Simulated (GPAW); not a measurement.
C vacancy in C (monolayer) has these C sites:
A. atom 17: 2 C at 1.39 Å (bent, 125°), then 2 C at 2.42 Å and 2 C at 2.47 Å
B. atom 13: 1 C at 1.42 Å and 2 C at 1.45 Å (distorted trigonal planar), then 2 C at 2.43 Å and 2 C at 2.45 Å

Their C K edges were computed (GPAW, PBE, excited-electron core hole (neutral cell), 17-atom cell with 7.4 Å between holes, 5×5×1 k points, dipole transitions, Gaussian full width 0.9 eV up to 4 eV, rising linearly to 3.5 eV at 25 eV) and are given in random order.

On one photon-energy scale, from the lowest onset; each scaled to a mean of 1 over its first 20 eV.

```csv
E (eV),spectrum 1,spectrum 2
-2.0,0.00,0.00
-1.4,0.00,0.00
-0.8,0.07,0.00
-0.2,0.83,0.00
0.4,1.58,0.00
1.0,0.84,0.08
1.6,0.86,0.56
2.2,1.24,1.48
2.8,0.66,1.04
3.4,0.36,0.37
4.0,0.40,0.25
4.6,0.52,0.30
5.2,0.62,0.24
5.8,0.45,0.16
6.4,0.48,0.22
7.0,0.49,0.44
7.6,0.55,1.01
8.2,0.72,1.63
8.8,0.98,1.95
9.4,1.40,2.17
10.0,1.74,2.21
10.6,1.70,1.89
11.2,1.40,1.37
11.8,1.15,1.05
12.4,1.15,0.95
13.0,1.27,0.99
13.6,1.32,1.03
14.2,1.24,0.96
14.8,1.12,0.85
15.4,1.03,0.76
16.0,1.00,0.74
16.6,1.04,0.82
17.2,1.12,0.98
17.8,1.18,1.15
18.4,1.20,1.22
19.0,1.15,1.18
19.6,1.06,1.08
20.2,0.97,0.96
20.8,0.92,0.89
21.4,0.92,0.85
22.0,0.96,0.83
```

Question: Which spectrum belongs to which site?

Spectrum 1 is A (onset at +0.00 eV, maxima 0.3 eV (1.59), 10.2 eV (1.77) and 13.5 eV (1.32) above its own zero). Spectrum 2 is B (onset at +1.40 eV, maxima 1.0 eV (1.55), 8.4 eV (2.24) and 17.1 eV (1.23) above its own zero).

Run times and hardware (GPAW, PBE, spin-polarised, C, 17 atoms, k-mesh 4×4×1, cutoff 400 eV), all on 4 MPI ranks of Arm Neoverse V2, shared host:

| run | spectrum's k-mesh | empty bands | core hole | runs | wall time |
| --- | --- | --- | --- | --- | --- |
| SCF | – | – | – | 1 | 73 s |
| core-level spectrum | 5×5×1 | 139 | XCH | 2 | 6.5 to 7.3 min each |

[Banner, clock and machine lines of the logs are left out without a mark of their own.]

[Logs are printed without paths, hosts, clocks, repeated set-up lines and the standing remarks that a program may print on its own settings, such as how far it seeks lower states.]

[Hosts, paths, dates, database ids (printed as entryN), source tags and the programs' standing remarks are cut or masked in the printed files.]

[Lists of maxima count a maximum above −3 eV only where it reaches 4 % of the highest in the window and stands out from its surroundings by 2 % of it (1.5 % where it reaches 55 %); shoulders and weaker maxima are passed over, and of the rest the first, up to two pre-edge ones and the few strongest are named.]
